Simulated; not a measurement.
# SiC/Hf: a contact from a semiconductor to a metal, part 2 of 5

Wanted: barrier heights, local density of states and T(E) for SiC/Hf. The semiconductor is SiC zinc blende(111), undoped, with its far face capped by hydrogen, and the metal is Hf hcp(0001), with SiC wurtzite(0001) between them (whole bilayers). After relaxation the nearest pair at the metal is Hf–Si at 2.89 Å, along the normal. The common net has a side of 3.09 Å, which strains the semiconductor by -0.2 %, the layer between by +0.0 % and the metal by -3.4 %, against typed lattice constants near PBE's. The first steps treat the bulk crystals alone.

PBE DFT, plane waves, PAW files (the session's first sound run).

So far: Starting point; Layer spacing of the electrode, 6 atoms, electrode SiC zinc blende(111).

**3. Layer spacing of the electrode, 2 atoms, electrode Hf hcp(0001)**

System of this step: Hf. It takes space group P6_3/mmc (No. 194, hexagonal). Conventional cell: a = 3.090 Å, b = 3.090 Å, c = 5.172 Å, α = 90.00°, β = 90.00°, γ = 120.00°. Nearest to Hf lie 12 Hf at 3.09 to 3.14 Å.

The electrode is held to the junction's net and relaxed along the normal; its spacing is used for the ideal lead layers.

File input.yaml:

```yaml
crystal:
  lattice:
    - [3.09, 0.0, 0.0]
    - [-1.545, 2.6760184977, 0.0]
    - [0.0, 0.0, 5.171515625]
  atoms:
    - { symbol: Hf, position: [0.0, 0.0, 0.0] }
    - { symbol: Hf, position: [0.3333333333, 0.6666666667, 0.5] }
kpoints:
  mp_grid: { grid: [12, 12, 6] }
scf:
  occupations: { method: fermi_dirac, width: 0.1 }
  max_iter: 150
hamiltonian:
  xc: pbe
relax:
  f_tol: 0.01
  max_steps: 40
  cell: { fix: [a, b, angles] }
```

Launch:

```bash
dft run input.yaml --threads 8 --pin off --max-ram 16384MiB --backend cpu --events-out ev --progress --plain --runs-dir out
```

Numbers of over 12 decimals in the logs are rounded to 6 here.

The program printed:

```text
[...]
Crystal: 2 atoms, lattice volume = 42.763 Å³
Basis set: ecut = 420 eV, 809 PW (Γ), exchange–correlation on 48×48×72 points (8 copies of the dense FFT grid, shifted against one another)
Bands: 32, of which v1, the nominal top of the filled ones, is band 26 counted from 1 (25 counted from 0)
Symmetry: 24 space group operations
[...]
k-points: 76 of 864
[...]
SCF iter   1: F=—  HF=-31442.672446 eV  |F-HF|=—  |Δ(HF+E_count)|=         —  Δρ=3.05e-3  dr2=1.90e-3  ethr=1.77e-3  ⟨swp⟩=4.4  Hψ=8012  notcnv=0
[...]
SCF iter   6: F=-31442.672642 eV  HF=-31442.672642 eV  |F-HF|=6.55e-11  |Δ(HF+E_count)|=   3.22e-7  Δρ=1.25e-5  dr2=3.45e-8  ethr=1.92e-10  ⟨swp⟩=5.0  Hψ=9600  notcnv=0
SCF 1 converged in 6 iterations: F = -31442.672642 eV  dr2 = 3.45e-8
[...]
relax step   1: F+E_penalty+E_count = -31442.67264250 eV  Δ(F+E_penalty+E_count) = +0.000e0 eV  max|allowed force component| = 1.203e-16 eV/Å  Δτ_max = 0.0000 Å  P = +6.156 GPa  Ω = 42.763 Å³  fix = [a, b, alpha, beta, gamma]  reactions: a +8.545, b +8.545 GPa  (6 SCF iters, dr2 threshold 1.00e-7 eV, accepted)
Crystal: 2 atoms, lattice volume = 43.313 Å³
Basis set: ecut = 420 eV, 845 PW (Γ), exchange–correlation on 48×48×72 points (8 copies of the dense FFT grid, shifted against one another)
[...]
SCF iter   5: F=-31442.672828 eV  HF=-31442.672828 eV  |F-HF|=5.53e-10  |Δ(HF+E_count)|=   3.72e-7  Δρ=9.71e-6  dr2=2.68e-8  ethr=3.85e-10  ⟨swp⟩=4.5  Hψ=9114  notcnv=0
SCF 2 converged in 5 iterations: F = -31442.672828 eV  dr2 = 2.68e-8
relax step   2: F+E_penalty+E_count = -31442.67282755 eV  Δ(F+E_penalty+E_count) = -1.851e-4 eV  max|allowed force component| = 1.712e-16 eV/Å  Δτ_max = 0.0000 Å  P = +4.602 GPa  Ω = 43.313 Å³  energy of the carried Pulay correction = -1.639e-4 eV  fix = [a, b, alpha, beta, gamma]  reactions: a +7.471, b +7.471 GPa  (5 SCF iters, dr2 threshold 2.00e-7 eV, accepted)
Crystal: 2 atoms, lattice volume = 43.064 Å³
[...]
SCF iter   5: F=-31442.673811 eV  HF=-31442.673811 eV  |F-HF|=5.46e-10  |Δ(HF+E_count)|=   7.73e-8  Δρ=4.77e-6  dr2=5.93e-9  ethr=3.85e-10  ⟨swp⟩=4.2  Hψ=8876  notcnv=0
SCF 3 converged in 5 iterations: F = -31442.673811 eV  dr2 = 5.93e-9
relax step   3: F+E_penalty+E_count = -31442.67381057 eV  Δ(F+E_penalty+E_count) = -9.830e-4 eV  max|allowed force component| = 1.527e-16 eV/Å  Δτ_max = 0.0000 Å  P = +5.291 GPa  Ω = 43.064 Å³  energy of the carried Pulay correction = -9.013e-5 eV  fix = [a, b, alpha, beta, gamma]  reactions: a +7.951, b +7.951 GPa  (5 SCF iters, dr2 threshold 2.00e-7 eV, accepted)
[...]
SCF iter   5: F=-31442.673905 eV  HF=-31442.673905 eV  |F-HF|=3.64e-12  |Δ(HF+E_count)|=  2.18e-11  Δρ=8.57e-8  dr2=2.41e-12  ethr=1.00e-12  ⟨swp⟩=5.3  Hψ=12705  notcnv=0
SCF 4 converged in 5 iterations: F = -31442.673905 eV  dr2 = 2.41e-12
relax step   4: F+E_penalty+E_count = -31442.67390521 eV  Δ(F+E_penalty+E_count) = -9.464e-5 eV  max|allowed force component| = 1.388e-16 eV/Å  Δτ_max = 0.0000 Å  P = +5.291 GPa  Ω = 43.064 Å³  fix = [a, b, alpha, beta, gamma]  reactions: a +7.951, b +7.951 GPa  stress off target by 2.86e-2 GPa on what of the cell is left free  SCF on the basis re-selected at this cell (its energy is not comparable with the rows above)  (5 SCF iters)
basis re-selected at this cell: Δ(F+E_penalty+E_count) = -9.464e-5 eV, ΔP = +0.000 GPa vs the last step (what re-selecting the basis moved, of the pressure what is left beyond the Pulay correction that the steps carried, after the strain that the cell walked since its last selection, with what the two solves' SCF thresholds leave and, on support functions, any second-order correction that the steps lacked; it is no m [...]
SCF converged after 5 iterations
Free energy (F): -31442.673905 eV
[...]
Internal energy: -31442.614023 eV  (E = F + TS)
E sigma→0 (E₀):  -31442.643964 eV
Entropy (-TS):   -0.059882 eV (-29.941 meV/atom)
Fermi energy:    20.709388 eV
[...]
--- Stress (GPa, compression-positive) ---
        7.950622       0.000000       0.000000
       -0.000000       7.950622       0.000000
        0.000000       0.000000      -0.028616
  P = ⅓ Tr σ = 5.2909 GPa (52.909 kbar)
--- Relaxed structure (3 steps of the walk, 3 accepted, 1 SCFs on fresh bases) ---
[...]
cell:  # Å, volume = 43.0643 Å³
    - [3.090000, 0, 0.0]
    - [-1.545000, 2.676018, 0.0]
    - [0.0, 0.0, 5.207983]
  atoms:
    - { symbol: Hf, position: [9.251858539620032e-18, -5.0885221963063393e-17, 0.0] }
    - { symbol: Hf, position: [0.333333, 0.666667, 0.500000] }
```

It took 4.2 s on 8 threads of Intel Xeon at 2.70GHz, shared host; peak memory 0.49 GiB; 23 s of CPU time.

The steps of the relaxation:

```csv
step,energy less that of the first step (eV),largest force component (eV/Å),pressure (GPa),volume (Å³)
1,0.0000,0.0000,6.16,42.76
2,-0.0002,0.0000,4.60,43.31
3,-0.0012,0.0000,5.29,43.06
4*,-0.0013,0.0000,5.29,43.06
```

Relaxation steps marked * repeat the geometry before them on a plane-wave basis chosen anew for their cell, so energy and pressure can jump there.

The run keeps the 24 symmetry operations that it works with, so distortions that break them were not tested.

```csv
"conventional cell, symmetrised",before,after,change
a (Å),3.090,3.090,+0.0 %
b (Å),3.090,3.090,+0.0 %
c (Å),5.172,5.208,+0.7 %
volume (Å³/atom),21.38,21.53,+0.7 %
```

The relaxed structure:

```cif
data_structure
_symmetry_space_group_name_H-M 'P 1'
_symmetry_Int_Tables_number 1
_cell_length_a 3.0900
_cell_length_b 3.0900
_cell_length_c 5.2080
_cell_angle_alpha 90.000
_cell_angle_beta 90.000
_cell_angle_gamma 120.000
_cell_volume 43.06
loop_
_atom_site_label
_atom_site_type_symbol
_atom_site_fract_x
_atom_site_fract_y
_atom_site_fract_z
_atom_site_occupancy
Hf1 Hf 0.00000 0.00000 0.00000 1
Hf2 Hf 0.33333 0.66667 0.50000 1
```

This step gave:

| Item | Value |
| --- | --- |
| free energy | -31442.6739 eV |
| Fermi energy | 20.71 eV |
| pressure | 5.291 GPa |

The cell grew by 0.7 % in volume.

**4. Relaxing the interfaces**

System of this step: SiC/Hf. The cell holds 20 atoms: 7 C, 7 Si, 5 Hf and 1 H. Cell: a = 3.090 Å, b = 3.090 Å, c = 45.101 Å, α = 90.0°, β = 90.0°, γ = 120.0°. Vacuum lies along c.

The bonds at the contact set its dipole, and with it the barrier heights, so the interface is relaxed first in a short slab. The dipole correction removes the field between the unlike outer faces.

File input.yaml:

```yaml
crystal:
  lattice:
    - [3.09, 0.0, 0.0]
    - [-1.545, 2.6760184977, 0.0]
    - [0.0, 0.0, 45.1005942496]
  atoms:
    - { symbol: C, position: [0.0, 0.0, 0.1773812548] }
    - { symbol: Si, position: [0.33333333, 0.66666667, 0.191421358] }
    - { symbol: C, position: [0.33333333, 0.66666667, 0.2335416678] }
    - { symbol: Si, position: [0.66666667, 0.33333333, 0.2475817711] }
    - { symbol: C, position: [0.66666667, 0.33333333, 0.2897020808] }
    - { symbol: Si, position: [0.0, 0.0, 0.3037421841] }
    - { symbol: C, position: [0.0, 0.0, 0.3463136852] }
    - { symbol: Si, position: [0.33333333, 0.66666667, 0.3601407757] }
    - { symbol: C, position: [0.33333333, 0.66666667, 0.4025213703] }
    - { symbol: Si, position: [0.0, 0.0, 0.4163484609] }
    - { symbol: C, position: [0.0, 0.0, 0.4587290554] }
    - { symbol: Si, position: [0.33333333, 0.66666667, 0.472556146] }
    - { symbol: C, position: [0.33333333, 0.66666667, 0.5149367405] }
    - { symbol: Si, position: [0.0, 0.0, 0.5287638311] }
    - { symbol: Hf, position: [0.0, 0.0, 0.5932862625] }
    - { symbol: Hf, position: [0.66666667, 0.33333333, 0.6506193832] }
    - { symbol: Hf, position: [0.0, 0.0, 0.7079525039] }
    - { symbol: Hf, position: [0.66666667, 0.33333333, 0.7652856245] }
    - { symbol: Hf, position: [0.0, 0.0, 0.8226187452] }
    - { symbol: H, position: [0.0, 0.0, 0.1529913323] }
kpoints:
  mp_grid: { grid: [8, 8, 1] }
scf:
  occupations: { method: fermi_dirac, width: 0.1 }
  max_iter: 150
hamiltonian:
  xc: pbe
efield:
  axis: 3
  dipole_correction: true
relax:
  f_tol: 0.04
  max_steps: 60
output:
  forces: true
```

The program printed:

```text
[...]
Crystal: 20 atoms, lattice volume = 372.932 Å³
Basis set: ecut = 420 eV, 7231 PW (Γ), exchange–correlation on 48×48×640 points (8 copies of the dense FFT grid, shifted against one another)
Bands: 114, of which v1, the nominal top of the filled ones, is band 94 counted from 1 (93 counted from 0)
Symmetry: 6 space group operations
[...]
k-points: 10 of 64 (time reversal used)
[...]
SCF iter   1: F=—  HF=-84830.918276 eV  |F-HF|=—  |Δ(HF+E_count)|=         —  Δρ=9.88e-3  dr2=2.45e1  ethr=1.77e-3  p=-0.078 e·Å  D=-3.77e-2 V/Å  ΔV_dip=1.70 eV  dr2_dipole=4.85e0  V_vac-E_F(+/−)=4.49/2.79 eV  ⟨swp⟩=7.9  Hψ=5339  notcnv=0  defer=19
efield: sawtooth ramp at fractional position 0.9378 (placed from the atoms, in the widest stretch of the axis that holds none; the zero of the levels goes with the place), width 0.1000; the density the first Hamiltonian is built on has a dipole p = -0.078 e·Å; the dipole correction subtracts the counter field D = -3.77e-2 V/Å, which shifts the + side's vacuum level by +1.70 eV against the − side's; the planar-averaged density in the ramp window peaks in size at 2.5e-4 e/Å³
[...]
SCF iter   2: F=—  HF=-84833.074129 eV  |F-HF|=—  |Δ(HF+E_count)|=    2.16e0  Δρ=3.43e-2  dr2=2.68e2  ethr=1.77e-3  p=0.155 e·Å  D=7.52e-2 V/Å  ΔV_dip=-3.39 eV  dr2_dipole=3.90e2  V_vac-E_F(+/−)=4.20/7.60 eV  ⟨swp⟩=3.5  Hψ=1716  notcnv=0  defer=46  recentre
[...]
SCF iter  14: F=-84830.614606 eV  HF=-84830.614611 eV  |F-HF|=4.87e-6  |Δ(HF+E_count)|=   9.19e-6  Δρ=2.04e-5  dr2=4.48e-6  ethr=2.14e-8  p=-0.075 e·Å  D=-3.63e-2 V/Å  ΔV_dip=1.64 eV  dr2_dipole=1.64e-6  V_vac-E_F(+/−)=4.43/2.79 eV  ⟨swp⟩=5.0  Hψ=3828  notcnv=0
WARN: efield: at this solve's end the planar-averaged density reaches 1.24e-4 e/Å³ inside the ramp window [0.9156, 0.0600] (bound 1e-5 e/Å³); the window's nearer edge stands 4.19 Å from this solve's nearest atom along the axis. Its work functions, free energy, forces, stress, dipole, levels and responses can be off, and this figure does not tell by how much. The cell may have no vacuum along `efield.axis`. A short vacuum, a low `basis.ecutwfc` or `basis.ecutrho_ratio` and negative occupations (`scf.occupations.method`) can put density there. See the manual's quickstart, § The vacuum guard
SCF 1 converged in 14 iterations: F = -84830.614606 eV  dr2 = 4.48e-6
[...]
relax step   1: F+E_penalty+E_count = -84830.61460567 eV  Δ(F+E_penalty+E_count) = +0.000e0 eV  max|allowed force component| = 7.551e-1 eV/Å  Δτ_max = 0.0000 Å  (14 SCF iters, dr2 threshold 4.00e-5 eV, accepted)
[...]
SCF iter   1: F=—  HF=-84830.778719 eV  |F-HF|=—  |Δ(HF+E_count)|=         —  Δρ=7.01e-3  dr2=2.83e0  ethr=1.49e-3  p=-0.075 e·Å  D=-3.63e-2 V/Å  ΔV_dip=1.64 eV  dr2_dipole=5.23e-2  V_vac-E_F(+/−)=4.44/2.81 eV  ⟨swp⟩=1.1  Hψ=3607  notcnv=0  defer=15
efield: sawtooth ramp at fractional position 0.9378 (handed on by an earlier solve), width 0.1000; the density the first Hamiltonian is built on has a dipole p = -0.075 e·Å; the dipole correction subtracts the counter field D = -3.63e-2 V/Å, which shifts the + side's vacuum level by +1.64 eV against the − side's; the planar-averaged density in the ramp window peaks in size at 1.0e-4 e/Å³
[...]
SCF iter   2: F=—  HF=-84830.723945 eV  |F-HF|=—  |Δ(HF+E_count)|=   5.48e-2  Δρ=5.05e-3  dr2=6.42e-1  ethr=1.49e-3  p=-0.071 e·Å  D=-3.45e-2 V/Å  ΔV_dip=1.56 eV  dr2_dipole=8.31e-3  V_vac-E_F(+/−)=4.32/2.76 eV  ⟨swp⟩=3.3  Hψ=2279  notcnv=0  defer=26
[...]
SCF iter   8: F=-84830.644647 eV  HF=-84830.644640 eV  |F-HF|=6.80e-6  |Δ(HF+E_count)|=   3.48e-5  Δρ=6.69e-5  dr2=1.84e-5  ethr=1.91e-8  p=-0.066 e·Å  D=-3.18e-2 V/Å  ΔV_dip=1.43 eV  dr2_dipole=2.02e-6  V_vac-E_F(+/−)=4.40/2.96 eV  ⟨swp⟩=3.9  Hψ=4865  notcnv=0
[...]
SCF 2 converged in 8 iterations: F = -84830.644647 eV  dr2 = 1.84e-5
relax step   2: F+E_penalty+E_count = -84830.64464696 eV  Δ(F+E_penalty+E_count) = -3.004e-2 eV  max|allowed force component| = 8.112e-1 eV/Å  Δτ_max = 0.1867 Å  (8 SCF iters, dr2 threshold 3.56e-5 eV, accepted)
[...]
SCF iter   8: F=-84830.690260 eV  HF=-84830.690260 eV  |F-HF|=3.82e-7  |Δ(HF+E_count)|=   1.27e-6  Δρ=3.39e-5  dr2=6.06e-6  ethr=2.20e-8  p=-0.064 e·Å  D=-3.11e-2 V/Å  ΔV_dip=1.40 eV  dr2_dipole=8.84e-7  V_vac-E_F(+/−)=4.43/3.03 eV  ⟨swp⟩=4.9  Hψ=3840  notcnv=0
[...]
SCF 3 converged in 8 iterations: F = -84830.690260 eV  dr2 = 6.06e-6
relax step   3: F+E_penalty+E_count = -84830.69025981 eV  Δ(F+E_penalty+E_count) = -4.561e-2 eV  max|allowed force component| = 1.355e-1 eV/Å  Δτ_max = 0.0811 Å  (8 SCF iters, dr2 threshold 4.11e-5 eV, accepted)
[...]
relax step   4: F+E_penalty+E_count = -84830.69189917 eV  Δ(F+E_penalty+E_count) = -1.639e-3 eV  max|allowed force component| = 4.634e-2 eV/Å  Δτ_max = 0.0146 Å  (9 SCF iters, accepted)
SCF iter   1: F=—  HF=-84830.692300 eV  |F-HF|=—  |Δ(HF+E_count)|=         —  Δρ=3.45e-4  dr2=1.06e-3  ethr=1.49e-5  p=-0.060 e·Å  D=-2.91e-2 V/Å  ΔV_dip=1.31 eV  dr2_dipole=3.24e-4  V_vac-E_F(+/−)=4.43/3.12 eV  ⟨swp⟩=1.8  Hψ=1565  notcnv=0  defer=38
[...]
SCF iter   8: F=-84830.692102 eV  HF=-84830.692102 eV  |F-HF|=2.94e-8  |Δ(HF+E_count)|=   1.60e-8  Δρ=3.76e-6  dr2=6.49e-8  ethr=5.35e-11  p=-0.058 e·Å  D=-2.81e-2 V/Å  ΔV_dip=1.27 eV  dr2_dipole=3.65e-9  V_vac-E_F(+/−)=4.43/3.17 eV  ⟨swp⟩=5.0  Hψ=4119  notcnv=0
[...]
SCF 5 converged in 8 iterations: F = -84830.692102 eV  dr2 = 6.49e-8
relax step   5: F+E_penalty+E_count = -84830.69210213 eV  Δ(F+E_penalty+E_count) = -2.030e-4 eV  max|allowed force component| = 1.256e-3 eV/Å  Δτ_max = 0.0038 Å  (8 SCF iters, accepted)
SCF converged after 8 iterations
Free energy (F): -84830.692102 eV
[...]
Internal energy: -84830.471694 eV  (E = F + TS)
E sigma→0 (E₀):  -84830.581898 eV
Entropy (-TS):   -0.220408 eV (-11.020 meV/atom)
Fermi energy:    8.829817 eV
Dipole field:    D = -0.028048 V/Å  (p = -0.057805 e·Å, saw-weighted, corrected)
Work function:   Φ+ = 4.4287 eV (in doubt: plateau slope 1.8e-2 eV/Å)   Φ− = 3.1662 eV
Levels:          The Fermi level and band energies are counted from a zero that moves with the ramp; work functions are not
Vacuum region:   at the solve's end the planar-averaged density reaches 1.16e-4 e/Å³ inside the ramp window [0.9156, 0.0600] (bound 1e-5 e/Å³)
[...]
--- Forces (eV/Å), atoms counted from 1 ---
  atom   1  C      0.00000000    -0.00000000     0.00062091
  atom   2  Si     0.00000000     0.00000000     0.00055135
  atom   3  C      0.00000000    -0.00000000    -0.00079130
  atom   4  Si     0.00000000     0.00000000     0.00061347
  atom   5  C      0.00000000    -0.00000000    -0.00009579
  atom   6  Si     0.00000000     0.00000000     0.00069395
  atom   7  C      0.00000000    -0.00000000     0.00012249
  atom   8  Si     0.00000000     0.00000000     0.00008459
  atom   9  C      0.00000000     0.00000000     0.00050128
  atom  10  Si     0.00000000    -0.00000000    -0.00069891
  atom  11  C      0.00000000    -0.00000000    -0.00028011
  atom  12  Si     0.00000000     0.00000000     0.00019759
  atom  13  C      0.00000000     0.00000000    -0.00010589
  atom  14  Si     0.00000000    -0.00000000     0.00075039
  atom  15  Hf     0.00000000     0.00000000     0.00035988
  atom  16  Hf     0.00000000    -0.00000000    -0.00125436
  atom  17  Hf     0.00000000     0.00000000    -0.00106561
  atom  18  Hf     0.00000000    -0.00000000    -0.00012868
  atom  19  Hf     0.00000000     0.00000000    -0.00029824
  atom  20  H      0.00000000     0.00000000     0.00024748
  max |Σ_I F_I| component: 2.45e-5 eV/Å
--- Relaxed structure (5 steps of the walk, 5 accepted, 0 SCFs on fresh bases) ---
  F+E_penalty+E_count = -84830.69210213 eV   max|allowed force component| = 1.256e-3 eV/Å
  atoms:
    - { symbol: C, position: [1.616465642073659e-17, -3.515706262568575e-17, 0.178109] }
    - { symbol: Si, position: [0.333333, 0.666667, 0.191365] }
    - { symbol: C, position: [0.333333, 0.666667, 0.233382] }
    - { symbol: Si, position: [0.666667, 0.333333, 0.247460] }
    - { symbol: C, position: [0.666667, 0.333333, 0.289496] }
    - { symbol: Si, position: [1.442721653783647e-17, -3.5157062625685756e-17, 0.303541] }
    - { symbol: C, position: [1.3419442466708492e-17, -3.5157062625685756e-17, 0.345574] }
    - { symbol: Si, position: [0.333333, 0.666667, 0.359724] }
    - { symbol: C, position: [0.333333, 0.666667, 0.401871] }
    - { symbol: Si, position: [1.4178118331399924e-17, -3.5157062625685756e-17, 0.416015] }
    - { symbol: C, position: [1.3725855017763204e-17, -3.5157062625685756e-17, 0.458153] }
    - { symbol: Si, position: [0.333333, 0.666667, 0.472320] }
    - { symbol: C, position: [0.333333, 0.666667, 0.514543] }
[...]
- { symbol: Hf, position: [1.4770249617995008e-17, -3.5157062625685756e-17, 0.593269] }
    - { symbol: Hf, position: [0.666667, 0.333333, 0.651064] }
[...]
- { symbol: Hf, position: [0.666667, 0.333333, 0.767579] }
[...]
- { symbol: H, position: [1.5921738430912885e-17, -3.5157062625685756e-17, 0.153589] }
```

It took 42 s on 8 threads; peak memory 1.8 GiB; 4.5 min of CPU time.

The steps of the relaxation:

```csv
step,energy less that of the first step (eV),largest force component (eV/Å)
1,0.0000,0.7551
2,-0.0300,0.8112
3,-0.0757,0.1355
4,-0.0773,0.0463
5,-0.0775,0.0013
```

Forces are held to the 6 operations that the run works with; a distortion that breaks them can't arise in this run.

The atoms that moved most (Å):

```csv
atom,dx,dy,dz,length
Hf18,0.000,0.000,0.103,0.103
Hf19,0.000,0.000,-0.036,0.036
C7,0.000,0.000,-0.033,0.033
C1,0.000,0.000,0.033,0.033
C9,0.000,0.000,-0.029,0.029
H20,0.000,0.000,0.027,0.027
C11,0.000,0.000,-0.026,0.026
Si14,0.000,0.000,0.023,0.023
```

Final coordinates:

```cif
data_structure
_symmetry_space_group_name_H-M 'P 1'
_symmetry_Int_Tables_number 1
_cell_length_a 3.0900
_cell_length_b 3.0900
_cell_length_c 45.1006
_cell_angle_alpha 90.000
_cell_angle_beta 90.000
_cell_angle_gamma 120.000
_cell_volume 372.93
loop_
_atom_site_label
_atom_site_type_symbol
_atom_site_fract_x
_atom_site_fract_y
_atom_site_fract_z
_atom_site_occupancy
C1 C 0.00000 0.00000 0.17811 1
Si2 Si 0.33333 0.66667 0.19137 1
C3 C 0.33333 0.66667 0.23338 1
Si4 Si 0.66667 0.33333 0.24746 1
C5 C 0.66667 0.33333 0.28950 1
Si6 Si 0.00000 0.00000 0.30354 1
C7 C 0.00000 0.00000 0.34557 1
Si8 Si 0.33333 0.66667 0.35972 1
C9 C 0.33333 0.66667 0.40187 1
Si10 Si 0.00000 0.00000 0.41601 1
C11 C 0.00000 0.00000 0.45815 1
Si12 Si 0.33333 0.66667 0.47232 1
C13 C 0.33333 0.66667 0.51454 1
Si14 Si 0.00000 0.00000 0.52927 1
Hf15 Hf 0.00000 0.00000 0.59327 1
Hf16 Hf 0.66667 0.33333 0.65106 1
Hf17 Hf 0.00000 0.00000 0.70828 1
Hf18 Hf 0.66667 0.33333 0.76758 1
Hf19 Hf 0.00000 0.00000 0.82183 1
H20 H 0.00000 0.00000 0.15359 1
```

Numbers from this step:

| Item | Value |
| --- | --- |
| free energy | -84830.6921 eV |
| Fermi energy | 8.830 eV |

The largest force component on a free atom ends at 0.0013 eV/Å. At one or more of this run's solves the program warned of density in the dipole ramp over its bound, where dipole, forces and levels can be off.

(Continued in part 3 of 5.)

[Logs are printed without paths, hosts, clocks, repeated set-up lines and the standing remarks that a program may print on its own settings, such as how far it seeks lower states.]

[Hosts, paths, dates, database ids (printed as entryN), source tags and the programs' standing remarks are cut or masked in the printed files.]
